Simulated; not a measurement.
# One crystal, many levels of theory: MoSi2N4/MoSi2N4 (MoSi2N4 type multilayer)

Wanted: a ladder of band gaps for MoSi2N4/MoSi2N4 (MoSi2N4 type multilayer), from density functionals to G0W0.

Main program and level: unnamed code; density functionals, hybrids and G0W0, plane waves, PAW.

## 1. The starting structure

The cell holds 14 atoms: 2 Mo, 8 N and 4 Si. Cell: a = 2.879 Å, b = 2.879 Å, c = 56.400 Å, α = 90.0°, β = 90.0°, γ = 120.0°. Regions: layer 1 (MoSi2N4), 7 atoms (1 Mo, 4 N and 2 Si); layer 2 (MoSi2N4), 7 atoms (1 Mo, 4 N and 2 Si). Vacuum lies along c.

Coordinates:

```xyz
14
Lattice="2.8792 0.0000 0.0000 -1.4396 2.4934 0.0000 0.0000 0.0000 56.4000" Properties=species:S:1:pos:R:3
Mo    0.0000    0.0000   23.3914
N     0.0000    1.6623   24.6239
N     0.0000    1.6623   22.1578
Si    0.0000    1.6623   26.3574
Si    0.0000    1.6623   20.4226
N     1.4396    0.8311   26.8581
N     1.4396    0.8311   19.9114
Mo    0.0000    0.0000   33.0086
N     1.4396    0.8311   34.2422
N     1.4396    0.8311   31.7761
Si    1.4396    0.8311   35.9774
Si    1.4396    0.8311   30.0426
N     0.0000    1.6623   36.4886
N     0.0000    1.6623   29.5419
```

The structure was relaxed with PBEsol-D3(BJ). In the band run's own cell and settings the largest force is 0.09 eV/Å. The runs that relaxed it are not among those shown. The default PAW set here is soft_2. Its files were made with PBE. The Coulomb interaction is cut off across the vacuum.

## 2. PBEsol on the 9×9×1 mesh

Levels along a band path and on the mesh show where this functional puts the band edges.

This step: DFT, PBEsol, plane waves, PAW.

Contents of input.yaml:

```yaml
crystal:
  lattice:
    - [2.8791578007, 0.0, 0.0]
    - [-1.4395789003, 2.4934237969, 0.0]
    - [0.0, 0.0, 56.4]
  atoms:
    - { symbol: Mo, position: [0.0, 0.0, 0.41474025] }
    - { symbol: "N", position: [0.3333333333, 0.6666666667, 0.4365931305] }
    - { symbol: "N", position: [0.3333333333, 0.6666666667, 0.3928692636] }
    - { symbol: Si, position: [0.3333333333, 0.6666666667, 0.4673304394] }
    - { symbol: Si, position: [0.3333333333, 0.6666666667, 0.3621036953] }
    - { symbol: "N", position: [0.6666666667, 0.3333333333, 0.4762082946] }
    - { symbol: "N", position: [0.6666666667, 0.3333333333, 0.3530384025] }
    - { symbol: Mo, position: [0.0, 0.0, 0.58525975] }
    - { symbol: "N", position: [0.6666666667, 0.3333333333, 0.6071307364] }
    - { symbol: "N", position: [0.6666666667, 0.3333333333, 0.5634068695] }
    - { symbol: Si, position: [0.6666666667, 0.3333333333, 0.6378963047] }
    - { symbol: Si, position: [0.6666666667, 0.3333333333, 0.5326695606] }
    - { symbol: "N", position: [0.3333333333, 0.6666666667, 0.6469615975] }
    - { symbol: "N", position: [0.3333333333, 0.6666666667, 0.5237917054] }
  periodic: [true, true, false]
kpoints:
  mp_grid: { grid: [9, 9, 1] }
  band_path:
    path:
      - [0, 0, 0]
      - [0.5, 0, 0]
      - [0.3333333333333, 0.3333333333333, 0]
      - [0, 0, 0]
    npoints: 10
hamiltonian:
  xc: pbesol
scf:
  occupations: { method: fermi_dirac, width: 0.02 }
  n_extra_bands: 8
output:
  eigenvalues: true
  forces: true
  stress: true
  write_density: true
  write_potential: true
  elf: true
  volumetric_format: npy
```

Run with:

```console
$ dft run input.yaml --threads 4 --pin off --max-ram 17510MiB --backend cpu --events-out ev --progress --plain --runs-dir out
```

Numbers of over 12 decimals in the logs are rounded to 6 here.

What it wrote:

```text
scf.n_extra_bands = 8 over 42 filled bands (N_el = 84.0): the run solves 50 bands
Engine: dft, aarch64-unknown-linux-gnu
Pseudopotentials: kind: paw
Pseudopotential: Mo, paw, valence charge 14, recommended cutoff 420 eV (normal), Mo.paw
Pseudopotential: N, paw, valence charge 5, recommended cutoff 420 eV (normal), N.paw
Pseudopotential: Si, paw, valence charge 4, recommended cutoff 420 eV (normal), Si.paw
Functional definition: PBEsol
  exchange = pbesol_x
  correlation = pbesol_c
Crystal: 14 atoms, lattice volume = 404.893 Å³
Basis set: ecut = 420 eV, 7917 PW (Γ), exchange–correlation on 40×40×768 points (8 copies of the dense FFT grid, shifted against one another)
Bands: 50, of which v1, the nominal top of the filled ones, is band 42 counted from 1 (41 counted from 0)
Symmetry: 12 space group operations
Space group: P-3m1 (ITA 164), of the structure as read, at distance tolerance 7.4e-5 Å
k-points: 12 of 81
Non-local potential: Mo, projectors of the file, l = 0: 3, l = 1: 2, l = 2: 2, l = 3: 1
Non-local potential: N, projectors of the file, l = 0: 2, l = 1: 2, l = 2: 1
Non-local potential: Si, projectors of the file, l = 0: 2, l = 1: 2, l = 2: 2
PAW form: soft (Blöchl's): semilocal exchange-correlation on the pseudo side does not see the compensation charge
PAW frozen core: Mo, regenerated for the run's functional, and the local potential with it (the file was generated under x = pbe(κ = 0.804, μ = 0.219515), c = pbe(β = 0.066725))
PAW frozen core: N, regenerated for the run's functional, and the local potential with it (the file was generated under x = pbe(κ = 0.804, μ = 0.219515), c = pbe(β = 0.066725))
PAW frozen core: Si, regenerated for the run's functional, and the local potential with it (the file was generated under x = pbe(κ = 0.804, μ = 0.219515), c = pbe(β = 0.066725))
PAW one-centre angular grid: Mo, 590 points (default); XC on 64 Gauss nodes
PAW one-centre angular grid: N, 110 points (default); XC on 64 Gauss nodes
PAW one-centre angular grid: Si, 110 points (default); XC on 64 Gauss nodes
Initial density: superposition of atomic densities (neutral atoms: chi_scale 0, normalization atom), corrected by the library's trained network
Initial wavefunctions: pseudopotential atomic-orbital guess
Functional: x = pbesol(κ = 0.804, μ = 0.123457), c = pbesol(β = 0.046)
SCF iter   1: F=—  HF=-15323.817271 eV  |F-HF|=—  |Δ(HF+E_count)|=         —  Δρ=7.92e-3  dr2=2.48e-1  ethr=1.77e-3  ⟨swp⟩=15.8  Hψ=4796  notcnv=0
preconditioner: auto → Resta (q_TF=auto, 2.099 Å⁻¹)  ε∞=2.9  [insulator: Δε(μ)=1.695 eV  Ē_g=10.966 eV  σ=0.020 eV  W_gap=1.00  n_scr=36 (ndim 8)  ℏωp=15.2 eV  f_vac=0.650  D(μ)=0.00/eV (n_scr^D=0)  ε∞_Penn≈2.9  vacuum switching on, ρ_ref=8.7e-3 e/Å³]
SCF iter   2: F=—  HF=-15323.771822 eV  |F-HF|=—  |Δ(HF+E_count)|=   4.54e-2  Δρ=3.13e-3  dr2=7.29e-2  ethr=2.96e-4  ⟨swp⟩=3.4  Hψ=1484  notcnv=0  defer=30
SCF iter   3: F=—  HF=-15323.766466 eV  |F-HF|=—  |Δ(HF+E_count)|=   5.36e-3  Δρ=1.70e-3  dr2=1.60e-2  ethr=8.68e-5  ⟨swp⟩=3.3  Hψ=1155  notcnv=0  defer=30
SCF iter   4: F=—  HF=-15323.766362 eV  |F-HF|=—  |Δ(HF+E_count)|=   1.04e-4  Δρ=9.53e-4  dr2=2.99e-3  ethr=1.90e-5  ⟨swp⟩=3.0  Hψ=1175  notcnv=0  defer=30
SCF iter   5: F=—  HF=-15323.766932 eV  |F-HF|=—  |Δ(HF+E_count)|=   5.70e-4  Δρ=3.92e-4  dr2=1.41e-3  ethr=3.55e-6  ⟨swp⟩=3.4  Hψ=1345  notcnv=0  defer=30
SCF iter   6: F=—  HF=-15323.766836 eV  |F-HF|=—  |Δ(HF+E_count)|=   9.62e-5  Δρ=8.27e-5  dr2=5.10e-5  ethr=1.68e-6  ⟨swp⟩=2.8  Hψ=986  notcnv=0  defer=30
SCF iter   7: F=—  HF=-15323.767266 eV  |F-HF|=—  |Δ(HF+E_count)|=   4.30e-4  Δρ=4.00e-5  dr2=9.89e-6  ethr=6.07e-8  ⟨swp⟩=3.6  Hψ=1520  notcnv=0  defer=30
SCF iter   8: F=—  HF=-15323.767269 eV  |F-HF|=—  |Δ(HF+E_count)|=   3.27e-6  Δρ=1.17e-5  dr2=8.59e-7  ethr=1.18e-8  ⟨swp⟩=3.4  Hψ=1247  notcnv=0  defer=30
SCF iter   9: F=-15323.767270 eV  HF=-15323.767270 eV  |F-HF|=1.41e-8  |Δ(HF+E_count)|=   2.92e-7  Δρ=4.59e-6  dr2=9.52e-8  ethr=1.19e-10  ⟨swp⟩=27.0  Hψ=8758  notcnv=0
SCF 1 converged in 9 iterations: F = -15323.767270 eV  dr2 = 9.52e-8
[...]
NSCF: frozen V_eff on 31 k-points
WARN: The output density's exchange-correlation potential varies sharply where the density is thin. Do not read a vacuum level from v_tot or v_xc, or from such a field of the output density. On a cell that repeats whose density bears no net charge and no dipole along the vacuum's axis use v_es (v_loc + v_h of the components); under efield.dipole_correction with no amplitude use v_es + v_field, which holds any externa [...]
SCF converged after 9 iterations
Free energy (F): -15323.767270 eV
Harris-Foulkes:  -15323.767270 eV  (|F-HF|=1.41e-8)
Internal energy: -15323.767270 eV  (E = F + TS)
E sigma→0 (E₀):  -15323.767270 eV
Fermi energy:    -4.496741 eV
--- Per-component energies (eV) ---
  E_band       = -1638.685108
  E_kinetic    = 2133.405577
  E_local      = -714309.242209  (includes V_loc(G=0)·N_el)
  E_nonlocal   = 749.653884
  E_hartree    = 355756.004516
  E_xc         = -1072.610439
  E_vxc        = -1269.489312  (∫ρ·V_xc dr)
  E_paw        = -9265.060450  (= ΣΔE_a)
  E_vpaw       = -455.174313  (= ΣTr[D̂ρ^β])
  E_aug_tail   = 0.000948  (compensation charges beyond the density's cutoff)
  E_ewald      = 350683.311273
  E_core_change = 0.769632  (= ΣΔE_core)
  E_smearing   = -0.000000  (= −TS)
  E_closure    = 0.000000  (closes the sum)
  Σ components = -15323.767270   (vs F -15323.767270, Δ=0.00e0)
--- Forces (eV/Å), atoms counted from 1 ---
  atom   1  Mo    -0.00000000     0.00000000    -0.03269285
  atom   2  N     -0.00000000     0.00000000     0.00682596
  atom   3  N     -0.00000000     0.00000000    -0.02259111
  atom   4  Si    -0.00000000     0.00000000     0.00217526
  atom   5  Si    -0.00000000     0.00000000    -0.08967471
  atom   6  N      0.00000000    -0.00000000     0.00455003
  atom   7  N      0.00000000    -0.00000000    -0.03809264
  atom   8  Mo     0.00000000     0.00000000     0.03269285
  atom   9  N      0.00000000    -0.00000000     0.02259111
  atom  10  N      0.00000000    -0.00000000    -0.00682596
  atom  11  Si     0.00000000    -0.00000000     0.08967471
  atom  12  Si     0.00000000     0.00000000    -0.00217526
  atom  13  N     -0.00000000     0.00000000     0.03809264
  atom  14  N     -0.00000000     0.00000000    -0.00455003
  max |Σ_I F_I| component: 1.39e-16 eV/Å
--- 2D stress c σ (N/m, compression-positive) ---
        7.359183       0.000000       0.000000
        0.000000       7.359183       0.000000
        0.000000       0.000000       0.000000
  P = ½ c Tr σ = 7.3592 N/m
--- Band table (eV; the first three rows and the last of 12) ---
  k-point 0: bands = [... 38 lower, -8.0141, -7.3605, -5.4442, -5.3216, -2.5566, -2.5566, -2.5554, -2.5554, ... 4 higher]
  k-point 1: bands = [... 38 lower, -7.6954, -7.3295, -5.6950, -5.6426, -2.7532, -2.6723, -2.6008, -2.6004, ... 4 higher]
  k-point 2: bands = [... 38 lower, -7.8515, -7.4511, -6.4368, -6.4157, -2.6827, -2.6597, -2.6577, -2.5775, ... 4 higher]
  k-point 11: bands = [... 38 lower, -7.7403, -7.7403, -5.7871, -5.7871, -3.6442, -3.6442, -1.2087, -1.2087, ... 4 higher]
```

It took 15 s on 4 threads of Arm Neoverse V1, shared host; peak memory 0.99 GiB.

The column dr2 measures how far the density is from self-consistency, as an energy; F and HF (Harris–Foulkes) agree once it is small.

Numbers from this step:

```
filled bands                    : 42
gap                             : 1.677 eV
valence top at                  : Γ
conduction bottom at            : K
least direct gap                : 2.143 eV
cell height                     : 56.40 Å
thickness between outer atoms   : 16.58 Å
ionisation potential (top face) : 5.321 eV
electron affinity (top face)    : 3.644 eV
```

Over mesh and path the gap is 1.677 eV, from k = Γ to k = (0.333, 0.333, 0.000). The least direct gap found is 2.143 eV, at k = (0.333, 0.333, 0.000). The program's warnings for this run: xc potential rough in thin density.

## 3. PBEsol+SOC on the 9×9×1 mesh

This run has two-component orbitals with spin-orbit coupling.

This step: DFT, PBEsol with spin-orbit coupling, plane waves, PAW.

Edit input.yaml of step 2 so:

```diff
@@ -24,8 +24,4 @@
   band_path:
-    path:
-      - [0, 0, 0]
-      - [0.5, 0, 0]
-      - [0.3333333333333, 0.3333333333333, 0]
-      - [0, 0, 0]
-    npoints: 10
+    path: [[0.0, 0.0, 0.0], [0.5, 0.0, 0.0], [0.3333333333, 0.3333333333, 0.0]]
+    npoints: 1
 hamiltonian:
@@ -33,4 +29,7 @@
 scf:
-  occupations: { method: fermi_dirac, width: 0.02 }
-  n_extra_bands: 8
+  occupations: { method: fixed }
+  n_extra_bands: 16
+magnetization:
+  noncollinear: true
+  spin_orbit: true
 output:
```

What it wrote:

```text
[...]
non-collinear run that drives no moment, with spin-orbit: no starting moment large enough to seed its density (crystal.atoms[].spin), no starting occupations that ask for one, no magnetisation constraint and no magnetic field, so the semilocal B_xc is pinned to zero
Crystal: 14 atoms, lattice volume = 404.893 Å³
Basis set: ecut = 420 eV, 7917 PW (Γ), exchange–correlation on 40×40×768 points (8 copies of the dense FFT grid, shifted against one another)
Bands: 100, of which v1, the nominal top of the filled ones, is band 84 counted from 1 (83 counted from 0)
Symmetry: 12 space group operations + 12 with time reversal
[...]
k-points: 12 of 81
Projection manifold: j_resolved (fully-relativistic pseudo-atomic orbitals)
[...]
atom  10  N      0.00000000    -0.00000000    -0.00693266
  atom  11  Si     0.00000000     0.00000000     0.08956070
  atom  12  Si     0.00000000    -0.00000000    -0.00185397
  atom  13  N     -0.00000000     0.00000000     0.03788071
  atom  14  N     -0.00000000     0.00000000    -0.00461231
  max |Σ_I F_I| component: 5.55e-17 eV/Å
--- 2D stress c σ (N/m, compression-positive) ---
        7.350680       0.000000       0.000000
        0.000000       7.350680       0.000000
        0.000000       0.000000       0.000000
  P = ½ c Tr σ = 7.3507 N/m
--- Band table (eV; the first three rows and the last of 12) ---
  k-point 0: bands = [... 80 lower, -5.4448, -5.4448, -5.3224, -5.3224, -2.6064, -2.6064, -2.6053, -2.6053, ... 12 higher]
  k-point 1: bands = [... 80 lower, -5.6955, -5.6955, -5.6432, -5.6432, -2.7684, -2.7684, -2.6970, -2.6970, ... 12 higher]
  k-point 2: bands = [... 80 lower, -6.4367, -6.4367, -6.4156, -6.4156, -2.7178, -2.7178, -2.6799, -2.6799, ... 12 higher]
  k-point 11: bands = [... 80 lower, -5.8517, -5.8517, -5.7230, -5.7230, -3.6474, -3.6474, -3.6447, -3.6447, ... 12 higher]
[key lines of the parts left out:]
SCF converged after 12 iterations
Magnetization: |M| = 0.0000 μB,  M = (+0.0000, +0.0000, +0.0000) μB
Free energy (F): -15326.069601 eV
Fermi energy:    -5.322427 eV
```

It took 96 s on 4 threads; peak memory 2.8 GiB.

This step gave:

```
gap                             : 1.675 eV
valence top at                  : Γ
conduction bottom at            : K
least direct gap                : 2.076 eV
cell height                     : 56.40 Å
thickness between outer atoms   : 16.58 Å
ionisation potential (top face) : 5.322 eV
electron affinity (top face)    : 3.647 eV
```

Over mesh and listed points the gap is 1.675 eV, from k = Γ to k = (0.333, 0.333, 0.000). The least direct gap found is 2.076 eV, at k = (0.333, 0.333, 0.000). PBEsol+SOC against PBEsol: 1.675 − 1.677 = −0.002 eV, with the same mesh, set of files (read in its fully relativistic form for the spin-orbit run) and cutoff, and both edges at the same k points. The spin-orbit run sees mesh and listed points alone, so its gap is an upper bound: the coupling can move an edge off these points, and the change over the zone, its sign included where it is small, is not known. The program's warnings for this run: xc potential rough in thin density.

## 4. HSE06 on the 6×6×1 mesh

HSE06 mixes in a quarter of exact exchange at short range.

This step: DFT, HSE06, plane waves, PAW.

Edit input.yaml of step 3 so:

```diff
@@ -22,3 +22,3 @@
 kpoints:
-  mp_grid: { grid: [9, 9, 1] }
+  mp_grid: { grid: [6, 6, 1] }
   band_path:
@@ -27,16 +27,7 @@
 hamiltonian:
-  xc: pbesol
+  xc: hse06
 scf:
   occupations: { method: fixed }
-  n_extra_bands: 16
-magnetization:
-  noncollinear: true
-  spin_orbit: true
+  n_extra_bands: 8
 output:
   eigenvalues: true
-  forces: true
-  stress: true
-  write_density: true
-  write_potential: true
-  elf: true
-  volumetric_format: npy
```

What it wrote:

```text
[...]
davidson cushion auto → on  (no smearing: the cushion is to keep the highest requested band from converging to the state above it; pin scf.eigensolver.cushion to override)
Crystal: 14 atoms, lattice volume = 404.893 Å³
Basis set: ecut = 420 eV, 7917 PW (Γ)
Bands: 50, of which v1, the nominal top of the filled ones, is band 42 counted from 1 (41 counted from 0)
Symmetry: 12 space group operations
[...]
k-points: 7 of 36
[...]
k-point 0: bands = [... 38 lower, -8.8667, -8.2440, -5.9641, -5.8494, -2.1702, -2.1702, -2.1691, -2.1691, ... 4 higher]
  k-point 1: bands = [... 38 lower, -8.6291, -8.2848, -6.6332, -6.6122, -2.3782, -2.2813, -2.2715, -2.2704, ... 4 higher]
  k-point 2: bands = [... 38 lower, -8.7123, -8.3105, -7.3889, -7.3205, -2.1886, -2.1710, -2.1681, -2.0758, ... 4 higher]
  k-point 6: bands = [... 38 lower, -8.6540, -8.6540, -6.2400, -6.2400, -3.5971, -3.5971, -0.6729, -0.6729, ... 4 higher]
  the weakly bound empty levels are not read free of the cell's end (exact_exchange)
[key lines of the parts left out:]
Free energy (F): -15545.734539 eV
Fermi energy:    -5.849423 eV
```

It took 2.5 min on 4 threads; peak memory 6.7 GiB; 9.3 min of CPU time.

This step gave:

| Quantity | Value |
| --- | --- |
| gap | 2.252 eV |
| valence top at | Γ |
| conduction bottom at | K |
| least direct gap | 2.643 eV |
| ionisation potential (top face) | 5.849 eV |
| electron affinity (top face) | 3.597 eV |
| exact-exchange fraction | 0.25 |

Over mesh and listed points the gap is 2.252 eV, from k = Γ to k = (0.333, 0.333, 0.000). The least direct gap found is 2.643 eV, at k = (0.333, 0.333, 0.000). HSE06 against PBEsol: 2.252 − 1.677 = +0.575 eV. The runs also differ in mesh (9×9×1 and 6×6×1), so how much of this comes from the functional alone is not known.

(Continued in part 2 of 2.)

[Paths, hosts, dates, memory and timing lines, banners, echoed tables and standing remarks are left out of the program output.]

[Logs are printed without paths, hosts, clocks, repeated set-up lines and the standing remarks that a program may print on its own settings, such as how far it seeks lower states.]

[Runs of the session that timed out or met a known fault of the program may be left out.]

[Cells called generated may have been cut or substituted from an entry of the Crystallography Open Database or the Materials Project.]

[Hosts, paths, dates, database ids (printed as entryN), source tags and the programs' standing remarks are cut or masked in the printed files.]
